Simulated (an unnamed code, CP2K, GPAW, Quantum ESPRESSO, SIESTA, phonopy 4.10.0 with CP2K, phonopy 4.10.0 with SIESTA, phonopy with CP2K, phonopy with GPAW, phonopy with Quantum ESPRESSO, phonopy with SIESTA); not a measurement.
# AlBiS3 (Pm-3m): frozen phonons in the unit cell, part 2 of 2

Aim: the zone-centre modes of AlBiS3 (Pm-3m) from the forces on displaced atoms, in more than one program.

Quantum ESPRESSO 7.5; DFT LDA, scalar-relativistic, plane waves, JTH PAW pseudopotentials (first level; the others are named where they enter).

So far, highest optical zone-centre mode (no LO-TO term) (cm⁻¹): step 5 (force constants by phonopy, Quantum ESPRESSO LDA (own cell)) 469; step 8 (from forces to phonons, GPAW LDA (own cell)) 471; step 11 (force constants by phonopy, SIESTA LDA TZP) 492.

The structure was built from a prototype and need not be the compound's stable phase.

**12. The two compared: Quantum ESPRESSO LDA JTH PAW 40 (own cell) and SIESTA LDA TZP**

Numbers from this step:

```yaml
root_mean_square_difference: 12.62 cm⁻¹
largest_difference: 22.63 cm⁻¹
```

Optical modes, paired by symmetry label. Frequencies side by side, by row:

```
q (reciprocal lattice)  mode  Quantum ESPRESSO LDA JTH PAW 40 (own cell) (cm⁻¹)  SIESTA LDA TZP (cm⁻¹)
                 0 0 0     1                                             -159.4                 -156.8
                 0 0 0     2                                             -159.4                 -156.8
                 0 0 0     3                                             -159.4                 -156.8
                 0 0 0     4                                             -150.8                   -140
                 0 0 0     5                                             -150.8                   -140
                 0 0 0     6                                             -150.8                   -140
                 0 0 0    10                                              104.5                  103.2
                 0 0 0    11                                              104.5                  103.2
                 0 0 0    12                                              104.5                  103.2
                 0 0 0    13                                              469.2                  491.8
                 0 0 0    14                                              469.2                  491.8
                 0 0 0    15                                              469.2                  491.8
```

The largest difference on the solved modes is 22.6 cm⁻¹, 4.8 % of the first level's highest frequency, on a mode that goes from 469 to 492 cm⁻¹.

**13. Forces on displaced atoms, CP2K LDA DZVP-MOLOPT-SR-GTH**

Gaussian orbitals (DZVP-MOLOPT-SR-GTH) carry the states and a plane-wave grid the density; both limit the forces.

This step: DFT LDA, Gaussian and plane waves, DZVP-MOLOPT-SR-GTH basis, GTH pseudopotentials (CP2K 2026.2).

File forces.py:

```python
import os
import numpy as np
from ase.io import read, write
from ase.units import Rydberg
from ase.calculators.cp2k import CP2K
from glob import glob

INP = '''&FORCE_EVAL
 &DFT
  &XC
   &XC_FUNCTIONAL PADE
   &END
  &END
  &MGRID
   REL_CUTOFF 60
  &END
  &QS
   EPS_DEFAULT 1E-12
  &END
  &KPOINTS
   SCHEME MONKHORST-PACK 8 8 8
   GAMMA_CENTERED T
  &END
  &SCF
   EPS_SCF 2E-8
   SCF_GUESS ATOMIC
   ADDED_MOS 10
   &DIAGONALIZATION
   &END
   &MIXING
    METHOD BROYDEN_MIXING
    ALPHA 0.2
    NBUFFER 10
   &END
   &SMEAR
    METHOD FERMI_DIRAC
    ELECTRONIC_TEMPERATURE 1160
   &END
  &END
 &END
&END'''

def calculator(label):
    return CP2K(command='mpirun -n 4 cp2k.psmp -s', label=label, xc=None, basis_set='DZVP-MOLOPT-SR-GTH', basis_set_file='BASIS_MOLOPT',
                potential_file='GTH_POTENTIALS', pseudo_potential='GTH-PADE', cutoff=800 * Rydberg, max_scf=200,
                stress_tensor=False, print_level='MEDIUM', inp=INP)

forces = []
for name in sorted(glob('POSCAR-*')):
    atoms = read(name, format='vasp')
    atoms.calc = calculator(name.replace('POSCAR', 'disp'))
    forces.append(atoms.get_forces())
    print(name, 'energy', round(atoms.get_potential_energy(), 6), 'eV  largest force', round(float(abs(forces[-1]).max()), 5), 'eV/A', flush=True)
    atoms.calc.close()
np.save('forces.npy', np.array(forces))
```

File POSCAR:

```
Bi Al S 
 1.0000000000000000
     4.5669796000000007    0.0000000000000000    0.0000000000000000
     0.0000000000000000    4.5669796000000007    0.0000000000000000
     0.0000000000000000    0.0000000000000000    4.5669796000000007
 Bi  Al  S  
   1   1   3
Direct
  0.0000000000000000  0.0000000000000000  0.0000000000000000
  0.5000000000000000  0.5000000000000000  0.5000000000000000
  0.5000000000000000  0.5000000000000000  0.0000000000000000
  0.5000000000000000  0.0000000000000000  0.5000000000000000
  0.0000000000000000  0.5000000000000000  0.5000000000000000
```

File displace.py:

```python
import phonopy
from phonopy.interface.calculator import read_crystal_structure, write_supercells_with_displacements

cell, info = read_crystal_structure('POSCAR', interface_mode='vasp')
ph = phonopy.Phonopy(cell, supercell_matrix=[1, 1, 1], primitive_matrix='P')
ph.generate_displacements(distance=0.03)
write_supercells_with_displacements('vasp', ph.supercell, ph.supercells_with_displacements)
ph.save('phonopy_disp.yaml')
print(len(ph.supercells_with_displacements), 'displaced supercells of', len(ph.supercell), 'atoms')
```

The run is started by

```
python displace.py
python forces.py
```

Numbers from this step:

```yaml
net_force_left_over_by_displaced_cell: 0, 0, 0 eV/Å
```

The largest force components lie between 0.10 and 0.34 eV/Å.

**14. From forces to phonons, CP2K LDA DZVP-MOLOPT-SR-GTH**

File phonons.py:

```python
import numpy as np
import phonopy

ph = phonopy.load('phonopy_disp.yaml', produce_fc=False, is_nac=False)
f = np.load('forces.npy')
ph.forces = f - f.mean(axis=1, keepdims=True)
ph.produce_force_constants()
ph.symmetrize_force_constants()
ph.run_qpoints([[0, 0, 0]])
print('THz', np.round(ph.qpoints.frequencies[0], 3))
ph.set_irreps([0, 0, 0], degeneracy_tolerance=0.05)
ph.show_irreps()
```

The run is started by

```
python phonons.py
```

Worked out from the results:

```yaml
highest_optical_zone_centre_mode_no_lo_to_term: 465.5 cm⁻¹
lowest_optical_zone_centre_mode: -151.6 cm⁻¹
```

No LO-TO term; unit eigenvectors of the mass-weighted matrix. The modes at Γ (shares of kinetic energy by element, %) (negative means imaginary):

```
mode  frequency (cm⁻¹)  symmetry  Bi %  Al %  S %
   1            -151.6       T2u     0     0  100
   2            -151.6       T2u     0     0  100
   3            -151.6       T2u     0     0  100
   4            -143.3       T1u    27     0   73
   5            -143.3       T1u    27     0   73
   6            -143.3       T1u    27     0   73
   7               0.0       T1u    63     8   29
   8               0.0       T1u    63     8   29
   9               0.0       T1u    63     8   29
  10             106.6       T1u    10    55   35
  11             106.6       T1u    10    55   35
  12             106.6       T1u    10    55   35
  13             465.5       T1u     0    36   64
  14             465.5       T1u     0    36   64
  15             465.5       T1u     0    36   64
```

The highest optical mode goes from 469 cm⁻¹ in the first level to 465 cm⁻¹ in the same cell.

**15. The two compared: Quantum ESPRESSO LDA JTH PAW 40 (own cell) and CP2K LDA DZVP-MOLOPT-SR-GTH 800**

Numbers from this step:

```
root-mean-square difference : 5.83 cm⁻¹
largest difference          : 7.78 cm⁻¹
```

Optical modes, paired by symmetry label. Frequencies side by side, by row:

```
q (reciprocal lattice)  mode  Quantum ESPRESSO LDA JTH PAW 40 (own cell) (cm⁻¹)  CP2K LDA DZVP-MOLOPT-SR-GTH 800 (cm⁻¹)
                 0 0 0     1                                             -159.4                                  -151.6
                 0 0 0     2                                             -159.4                                  -151.6
                 0 0 0     3                                             -159.4                                  -151.6
                 0 0 0     4                                             -150.8                                  -143.3
                 0 0 0     5                                             -150.8                                  -143.3
                 0 0 0     6                                             -150.8                                  -143.3
                 0 0 0    10                                              104.5                                   106.6
                 0 0 0    11                                              104.5                                   106.6
                 0 0 0    12                                              104.5                                   106.6
                 0 0 0    13                                              469.2                                   465.5
                 0 0 0    14                                              469.2                                   465.5
                 0 0 0    15                                              469.2                                   465.5
```

The largest difference on the solved modes is 7.8 cm⁻¹, 1.7 % of the first level's highest frequency, on a mode that goes from 159i to 152i cm⁻¹.

**16. All levels side by side**

Results are set side by side.

Optical modes at the zone centre, no LO-TO term. Levels:

```
                                     level  volume (Å³/atom)  highest (cm⁻¹)  median (cm⁻¹)  lowest optical (cm⁻¹)  imaginary modes
Quantum ESPRESSO LDA JTH PAW 40 (own cell)             19.05           469.2          -23.2                 -159.4                6
                   GPAW LDA 500 (own cell)             19.13           470.6          -24.1                 -159.2                6
                            SIESTA LDA TZP             19.05           491.8          -18.4                 -156.8                6
           CP2K LDA DZVP-MOLOPT-SR-GTH 800             19.05           465.5          -18.4                 -151.6                6
```

The highest mode spans 465.5 to 491.8 cm⁻¹ over the rows.

**17. Outcome**

* space group after relaxation: Pm-3m
* highest and lowest optical mode, Quantum ESPRESSO LDA JTH PAW 40 (own cell): 469 and -159 cm⁻¹
* highest and lowest optical mode, GPAW LDA 500 (own cell): 471 and -159 cm⁻¹
* highest and lowest optical mode, SIESTA LDA TZP: 492 and -157 cm⁻¹
* highest and lowest optical mode, CP2K LDA DZVP-MOLOPT-SR-GTH 800: 466 and -152 cm⁻¹
* highest optical zone-centre mode (no LO-TO term) (first level): 469.2 cm⁻¹

What this shows: With Quantum ESPRESSO LDA the optical modes of AlBiS3 at the zone centre run from 159i to 469 cm⁻¹, so the structure is a saddle point at this level. In the first level's cell, CP2K LDA DZVP-MOLOPT-SR-GTH 800 misses Quantum ESPRESSO LDA JTH PAW 40 by 1.2 %, and SIESTA LDA TZP, the farthest, misses it by 2.7 % of its highest frequency (root mean square). Each in its own relaxed cell, GPAW LDA 500 misses Quantum ESPRESSO LDA JTH PAW 40 by 0.22 % of its highest frequency (root mean square). Of the further levels GPAW LDA 500 (own cell) and CP2K LDA DZVP-MOLOPT-SR-GTH 800 stand closest, 1.4 % apart by the same measure. Imaginary modes count as negative numbers here; near zero a small change of the force constants moves a frequency far, so these shares overstate differences in soft modes and another measure could rank the levels otherwise. Where modes are paired by rank, a crossing of modes can hide larger changes than these shares show. Every level has imaginary modes at the zone centre, so this structure is a saddle point. These are harmonic frequencies at zero temperature: anharmonic shifts and linewidths and thermal expansion are left out. Spin-orbit coupling is left out, which can matter for the heavy elements here. The functional closes or nearly closes the gap here, so the crystal was run with smearing as for a metal, whatever it is in nature. The unnamed code's run uses PAW files made for PBE under another functional. The structure is a hypothetical one, built on a prototype. The electrons are smeared by 0.0999611 and 0.1 eV in the forces, which acts like an electron temperature; in a metal or semimetal, modes can move by several per cent with it and with the k mesh.

[Host names and launcher messages were left out of these logs when they were recorded.]

[Logs are printed without paths, hosts, clocks, repeated set-up lines and the standing remarks that a program may print on its own settings, such as how far it seeks lower states.]

[Hosts, paths, dates, database ids (printed as entryN), source tags and the programs' standing remarks are cut or masked in the printed files.]
